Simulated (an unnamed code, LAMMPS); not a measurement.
# A vacancy of Si at several sites of glassy 65SiO2-29K2O-6TiO2 (mol %) (93 atoms), part 2 of 3

Aim: make a vacancy of Si at several sites of glassy 65SiO2-29K2O-6TiO2 (mol %) (93 atoms), relax each, and compare their energies.

unnamed code; Kohn-Sham DFT, PBE, PAW (set soft_2), plane waves.

The cell: 20 Si, 18 K, 2 Ti and 53 O. The quench rate of 50 K/ps is many orders above laboratory rates. The starting topology of bonds comes from the classical model. The Brillouin zone is sampled at Γ only, in a cell whose shortest periodic width is 11 Å.

So far. Step 2 (Single point at the start): The r.m.s. force at the start is 1.3 eV/Å. Step 3 (Relaxation): The relaxation converged after 17 steps, 9.18 eV below its start, with a largest force component of 0.040 eV/Å.

## Step 4: Single point at the relaxed geometry

One more single point at the end of the walk gives the fuller output and checks the residual forces.

File input.yaml:

```yaml
crystal:
  lattice:
    - [11.33118, 0.0, 0.0]
    - [0.0, 11.33118, 0.0]
    - [0.0, 0.0, 11.33118]
  atoms:
    - { symbol: Si, position: [0.01406, 0.0471, 0.00942] }
    - { symbol: Si, position: [0.46249, 0.91689, 0.37597] }
    - { symbol: Si, position: [0.41112, 0.70964, 0.98973] }
    - { symbol: Si, position: [0.20637, 0.55344, 0.86542] }
    - { symbol: Si, position: [0.25414, 0.87542, 0.54422] }
    - { symbol: Si, position: [0.46529, 0.50143, 0.43703] }
    [... 81 atom lines left out ...]
    - { symbol: O, position: [0.25911, 0.54007, 0.726] }
    - { symbol: O, position: [0.7371, 0.67828, 0.32181] }
    - { symbol: O, position: [0.9342, 0.75512, 0.42185] }
    - { symbol: O, position: [0.30794, 0.60769, 0.95774] }
    - { symbol: O, position: [0.81334, 0.28426, 0.96947] }
    - { symbol: O, position: [0.6916, 0.38149, 0.14686] }
kpoints:
  mp_grid: { grid: [1, 1, 1] }
hamiltonian:
  xc: pbe
scf:
  occupations: { method: fixed }
output:
  forces: true
  stress: true
  populations: true
  dos:
    method: { smearing: { sigma: 0.1 } }
    de: 0.1
    projected: { site_lists: { K: [K], O: [O], Si: [Si], Ti: [Ti] } }
  eigenvalues: true
  write_density: true
  write_potential: true
  volumetric_format: npy
  elf: true
```

Started as:

```
$ dft run input.yaml --threads 4 --pin off --max-ram 8192MiB --backend cpu --events-out ev --progress --plain --runs-dir out
```

Numbers of over 12 decimals in the logs are rounded to 6 here.

The program printed:

```text
[...]
Crystal: 93 atoms, lattice volume = 1454.874 Å³
Basis set: ecut = 420 eV, 28425 PW (Γ), exchange–correlation on 160×160×160 points (8 copies of the dense FFT grid, shifted against one another)
Bands: 385, of which v1, the nominal top of the filled ones, is band 292 counted from 1 (291 counted from 0)
Symmetry: 1 space group operations
[...]
k-points: 1
[...]
SCF iter   1: F=—  HF=-75570.225501 eV  |F-HF|=—  |Δ(HF+E_count)|=         —  Δρ=2.13e-3  dr2=1.13e-1  ethr=1.77e-3  ⟨swp⟩=5.0  Hψ=1387  notcnv=0  defer=91
[...]
SCF iter  11: F=-75570.215954 eV  HF=-75570.215955 eV  |F-HF|=8.07e-8  |Δ(HF+E_count)|=   1.66e-7  Δρ=2.00e-6  dr2=6.75e-8  ethr=1.71e-11  ⟨swp⟩=22.0  Hψ=3608  notcnv=0
SCF 1 converged in 11 iterations: F = -75570.215954 eV  dr2 = 6.75e-8
[...]
WARN: The input density's exchange-correlation potential varies sharply where the density is thin. Do not read a vacuum level from v_tot or v_xc, or from such a field of the output density. On a cell that repeats whose density bears no net charge and no dipole along the vacuum's axis use v_es (v_loc + v_h of the components); [...]
SCF converged after 11 iterations
Free energy (F): -75570.215954 eV
[...]
Internal energy: -75570.215954 eV  (E = F + TS)
E sigma→0 (E₀):  -75570.215954 eV
Fermi energy:    4.014369 eV
[...]
--- Forces (eV/Å), atoms counted from 1 ---
  atom   1  Si    -0.01587770     0.00645741     0.01641106
  atom   2  Si     0.01554828    -0.01123958     0.01143570
  atom   3  Si     0.01001736    -0.00846740    -0.04270933
  atom   4  Si    -0.00392598     0.02476773     0.00545750
  atom   5  Si     0.02249080     0.00414613     0.02486401
  atom   6  Si    -0.02041551    -0.01238703     0.01525643
  atom   7  Si     0.01792046    -0.01023355     0.00651129
  atom   8  Si     0.02968499    -0.00634664     0.00633496
  atom   9  Si     0.02771650     0.00135838    -0.00811553
  atom  10  Si     0.00594124    -0.00785251     0.00751308
  atom  11  Si    -0.00487506    -0.02008093    -0.00473460
  atom  12  Si    -0.00700708    -0.01661239    -0.02070546
  atom  13  Si    -0.00801330     0.03034435    -0.00864836
  atom  14  Si    -0.00258624    -0.00406460    -0.00973736
[...]
atom  92  O     -0.00202649     0.01028418     0.01092452
  atom  93  O     -0.00842932    -0.00979105    -0.01362936
  max |Σ_I F_I| component: 9.48e-5 eV/Å
--- Stress (GPa, compression-positive) ---
        1.375119      -0.626224       0.195503
       -0.626225       1.242594      -0.108400
        0.195503      -0.108400      -0.852178
  P = ⅓ Tr σ = 0.5885 GPa (5.885 kbar)
--- Band table (eV) ---
[...]
--- Löwdin populations: 93 sites ---
  site symbol       q [e]
     0     Si      2.4632
     1     Si      2.3677
     2     Si      2.4049
[...]
92      O      6.9951
  spilling = 0.010167 (of n_electrons = 584.000000)
```

Elapsed: 30 s, on 4 threads of Arm Neoverse V1, shared host; peak memory 2 GiB.

The program notes that the exchange-correlation potential is rough where the density is thin.

Numbers from this run:

```yaml
free_energy: -75570.2160 eV
free_energy_per_atom: -812.5830 eV/atom
scf_cycles: 11
pressure: 0.5885 GPa
r_m_s_force_component: 0.01199 eV/Å
longest_force: 0.05151 eV/Å
fermi_energy: 4.014 eV
spacing_of_highest_filled_and_lowest_empty_level: 2.249 eV
spilling_of_the_projection: 0.01017
```

## Step 5: Vacancy of Si, site Si18

The site has 4 bonded neighbours (O4) at 1.65 Å on average, by cutoffs that count no bonds between two metal atoms or like ions. The change is made in the relaxed cell and the atoms are relaxed again, with spin allowed.

File input.yaml:

```yaml
crystal:
  lattice:
    - [11.33118, 0.0, 0.0]
    - [0.0, 11.33118, 0.0]
    - [0.0, 0.0, 11.33118]
  atoms:
    [... atom lines 1 to 14 left out ...]
    - { symbol: Si, position: [0.80185, 0.70788, 0.4549] }
    - { symbol: Si, position: [0.50731, 0.2489, 0.84087] }
    - { symbol: Si, position: [0.5856, 0.69508, 0.77972] }
    - { symbol: Si, position: [0.87499, 0.2209, 0.85551] }
    - { symbol: Si, position: [0.6819, 0.04303, 0.80034] }
    - { symbol: K, position: [0.00696, 0.38978, 0.10635] }
    - { symbol: K, position: [0.23272, 0.00586, 0.21203] }
    [... atom lines 22 to 92 left out ...]
magnetization:
  spin_polarized: true
kpoints:
  mp_grid: { grid: [1, 1, 1] }
hamiltonian:
  xc: pbe
scf:
  occupations: { method: fermi_dirac, width: 0.025 }
  lower_state_search: "off"
output:
  forces: true
  eigenvalues: true
relax:
  f_tol: 0.05
  max_steps: 90
```

The program printed:

```text
Engine: dft, aarch64-unknown-linux-gnu
Pseudopotentials: kind: paw
Pseudopotential: Si, paw, valence charge 4, recommended cutoff 420 eV (normal), Si.paw
Pseudopotential: K, paw, valence charge 9, recommended cutoff 420 eV (normal), K.paw
Pseudopotential: Ti, paw, valence charge 12, recommended cutoff 420 eV (normal), Ti.paw
Pseudopotential: O, paw, valence charge 6, recommended cutoff 420 eV (normal), O.paw
Functional definition: PBE
  parameter kappa = 0.804
  parameter beta = 0.066725
  exchange = pbe_x(kappa = kappa, mu = beta*pi^2/3)
  correlation = pbe_c(beta = beta)
Crystal: 92 atoms, lattice volume = 1454.874 Å³
Basis set: ecut = 420 eV, 28425 PW (Γ), exchange–correlation on 160×160×160 points (8 copies of the dense FFT grid, shifted against one another)
Bands: 384, of which v1, the nominal top of the filled ones, is band 290 counted from 1 (289 counted from 0)
Symmetry: 1 space group operations
Space group: P1 (ITA 1), of the structure as read, at distance tolerance 1.1e-4 Å
Magnetic group: BNS 1.1 (UNI 1), of the structure as read, at distance tolerance 1.1e-4 Å
k-points: 1
Non-local potential: Si, projectors of the file, l = 0: 2, l = 1: 2, l = 2: 2
Non-local potential: K, projectors of the file, l = 0: 3, l = 1: 2, l = 2: 2
Non-local potential: Ti, projectors of the file, l = 0: 3, l = 1: 2, l = 2: 3, l = 3: 1
Non-local potential: O, projectors of the file, l = 0: 2, l = 1: 2, l = 2: 1
PAW form: soft (Blöchl's): semilocal exchange-correlation on the pseudo side does not see the compensation charge
PAW one-centre angular grid: Si, 110 points (default); XC on 64 Gauss nodes
PAW one-centre angular grid: K, 110 points (default); XC on 64 Gauss nodes
PAW one-centre angular grid: Ti, 590 points (default); XC on 64 Gauss nodes
PAW one-centre angular grid: O, 110 points (default); XC on 64 Gauss nodes
Initial density: superposition of atomic densities (chi_scale 0.1, normalization cell, long waves of neutral atoms (reshape's long-wave potential 2.35 eV rms, cloud 2.69 Å wide))
Starting moments: Σ|m| = 2.4 μB on 4 of 92 sites
Initial wavefunctions: pseudopotential atomic-orbital guess
Functional: x = pbe(κ = 0.804, μ = 0.219515), c = pbe(β = 0.066725)
SCF iter   1: F=—  HF=-74957.263666 eV  |F-HF|=—  |Δ(HF+E_count)|=         —  Δρ=4.14e-2 (↑3.66e-2 ↓4.14e-2)  dr2=1.37e2  dr2_m=9.87e-1  M=2.641 μB ∫|m|=3.025 μB  β_m=0.30  ethr=3.10e-3  ⟨swp⟩=6.0  Hψ=3358  notcnv=0  defer=141
preconditioner: auto → Kerker (q_TF=auto, 2.341 Å⁻¹)  [metal: Δε(μ)=0.038 eV  Ē_g=14.350 eV  σ=0.025 eV  W_gap=0.36  n_scr=304 (ndim 8)  ℏωp=22.4 eV  f_vac=0.041  D(μ)=17.65/eV (n_scr^D=80)]
spin=Collinear: Kerker preconditioning applied to the charge; magnetization (m = ρ↑ − ρ↓) channel mixes plain (no charge-response kernel on spin).
[...]
spin=Collinear: Kerker preconditioning applied to the charge; magnetization (m = ρ↑ − ρ↓) channel mixes plain (no charge-response kernel on spin).
[...]
spin=Collinear: Resta preconditioning applied to the charge; magnetization (m = ρ↑ − ρ↓) channel mixes plain (no charge-response kernel on spin).
[...]
Step cancelled. What follows is not a result of the run: it is the report of the last solve that finished, which converged after 15 SCF iterations.
Magnetization: 3.9979 μB (291.9990 up, 288.0010 down)
Absolute magnetization: 4.4396 μB (∫|ρ↑−ρ↓|, with the PAW one-centre terms)
Spin contamination: 0.0164 ħ² per cell (⟨S²⟩ above its minimum at these occupations)
Per-site moments (μB) at R_I (Å): [(-0.00360233, 0.669487), (-2.6617203893917808e-5, 0.651751), (0.000127169, 0.658336), (-0.00384181, 0.666426), (-1.3906563040811154e-5, [...]
Free energy (F): -74923.426154 eV
Harris-Foulkes:  -74923.426154 eV  (|F-HF|=2.72e-7)
Internal energy: -74923.383754 eV  (E = F + TS)
E sigma→0 (E₀):  -74923.404954 eV
Entropy (-TS):   -0.042400 eV (-0.461 meV/atom)
Fermi energy:    3.671346 eV
--- Per-component energies (eV) ---
  E_band       = -3628.723244
  E_kinetic    = 15386.125042
  E_local      = -40643.170935  (includes V_loc(G=0)·N_el)
  E_nonlocal   = 3238.109025
  E_hartree    = 15187.751268
  E_xc         = -7638.777776
  E_vxc        = -9158.098937  (∫ρ·V_xc dr)
  E_paw        = -34313.059173  (= ΣΔE_a)
  E_vpaw       = -2827.320022  (= ΣTr[D̂ρ^β])
  E_aug_tail   = 0.132912  (compensation charges beyond the density's cutoff)
  E_ewald      = -26140.494117
  E_smearing   = -0.042400  (= −TS)
  E_closure    = -0.000000  (closes the sum)
  Σ components = -74923.426154   (vs F -74923.426154, Δ=0.00e0)
--- Forces (eV/Å), atoms counted from 1 ---
  atom   1  Si     0.00099744    -0.01474436     0.04010712
  atom   2  Si     0.01662361     0.04166100    -0.00707541
  atom   3  Si    -0.03021796    -0.04910013     0.00650697
  atom   4  Si    -0.07186156     0.00934125     0.02469611
  atom   5  Si     0.04662653    -0.03118487     0.01925073
  atom   6  Si    -0.01986785    -0.02039584     0.00581053
  atom   7  Si     0.03352345    -0.00644090     0.01920753
  atom   8  Si    -0.03627431    -0.01110660    -0.03015696
[...]
atom  13  Si    -0.00113728     0.01580381     0.02332729
  atom  14  Si     0.02239597    -0.01105429    -0.03071241
[...]
atom  91  O     -0.01450079     0.00900421    -0.00554739
  atom  92  O      0.00222205    -0.00918576    -0.02303443
  max |Σ_I F_I| component: 1.20e-3 eV/Å
--- Band table (eV) ---
  k-point 0 ↑: bands = ["-52.6829", "-51.9417", "-29.1449", "-28.9431", [... 368 levels ...], "12.5856", "12.6463", "12.6788", "12.6971", "12.7382", "12.7446", "12.7806", "12.8256", "12.8602", "12.8927", "12.9235", "12.9683"]
  k-point 0 ↓: bands = ["-52.6799", "-51.9920", "-29.1407", "-28.9373", [... 368 levels ...], "12.6053", "12.6638", "12.6908", "12.7136", "12.7525", "12.7560", "12.7915", "12.8442", "12.8721", "12.9189", "12.9403", "12.9819"]
End of that report.
Error: SIGTERM received: cancelled by the caller after 9 completed SCF iterations
```

Wall time 22 min (4 threads); peak memory 3.2 GiB.

The relaxation was stopped at its limit after 25 steps, 3.45 eV below its start, with a largest force component of 0.11 eV/Å.

The surroundings of the place of the removed atom, after relaxation: 11 atoms, nearest first, with positions taken from that point. Atoms keep their numbers of the cell before the removal, where the removed atom was number 18.

```tsv
atom	x	y	z	distance (Å)	bonds
O79	-0.75	-1.29	-1.10	1.86	3
O68	1.95	-0.26	0.31	1.99	3
O49	-0.73	0.63	1.75	2.00	4
K27	0.66	0.60	-1.87	2.07	8
O75	-0.36	2.43	-0.54	2.52	3
Ti39	-1.41	2.11	0.76	2.65	5
O78	-2.67	0.86	-0.16	2.81	3
K26	-2.32	-1.38	1.20	2.96	9
K38	1.77	1.55	2.12	3.17	6
Si12	-0.89	-2.64	-1.97	3.41	4
Si4	3.13	-1.36	0.20	3.42	4
```

The column of bonds counts only the pairs O-Si within 2.08 Å, O-K within 3.43 Å, O-Ti within 2.64 Å; other neighbours, such as metal atoms beside each other in a compound, aren't counted, and periodic images can show an atom twice.

The largest move is 2.54 Å, by K27.

## Step 6: Vacancy of Si, site Si3

The site has 4 bonded neighbours (O4) at 1.65 Å on average. 

Input and log are left out; they have the form of those shown for this kind of step.

Elapsed: 16 min, on 4 threads of Arm Neoverse V1, shared host; peak memory 3.2 GiB.

The relaxation was stopped at its limit after 13 steps, 2.26 eV below its start, with a largest force component of 0.36 eV/Å.

The surroundings of the place of the removed atom, after relaxation: 11 atoms, nearest first, with positions taken from that point. Atoms keep their numbers of the cell before the removal, where the removed atom was number 3.

```tsv
atom	x	y	z	distance (Å)	bonds
O70	0.70	0.28	-1.20	1.41	3
O91	-1.45	-1.05	-0.54	1.87	3
K25	0.18	-2.44	0.70	2.55	4
O42	2.02	-0.87	1.57	2.70	4
O48	-1.15	2.54	0.72	2.88	4
K29	1.60	2.21	0.94	2.89	7
Si17	1.87	-0.18	-2.22	2.90	4
K38	-3.11	0.77	0.62	3.27	7
K32	-0.33	2.82	-1.79	3.35	5
Si4	-2.51	-1.68	-1.58	3.41	4
O78	3.21	0.26	-1.42	3.52	3
```

The column of bonds counts only the pairs O-Si within 2.08 Å, O-K within 3.27 Å, O-Ti within 2.68 Å; other neighbours, such as metal atoms beside each other in a compound, aren't counted, and periodic images can show an atom twice.

The largest move is 1.31 Å, by O48.

[end of part 2 of 3]

[Logs are printed without paths, hosts, clocks, repeated set-up lines and the standing remarks that a program may print on its own settings, such as how far it seeks lower states.]

[Hosts, paths, dates, database ids (printed as entryN), source tags and the programs' standing remarks are cut or masked in the printed files.]
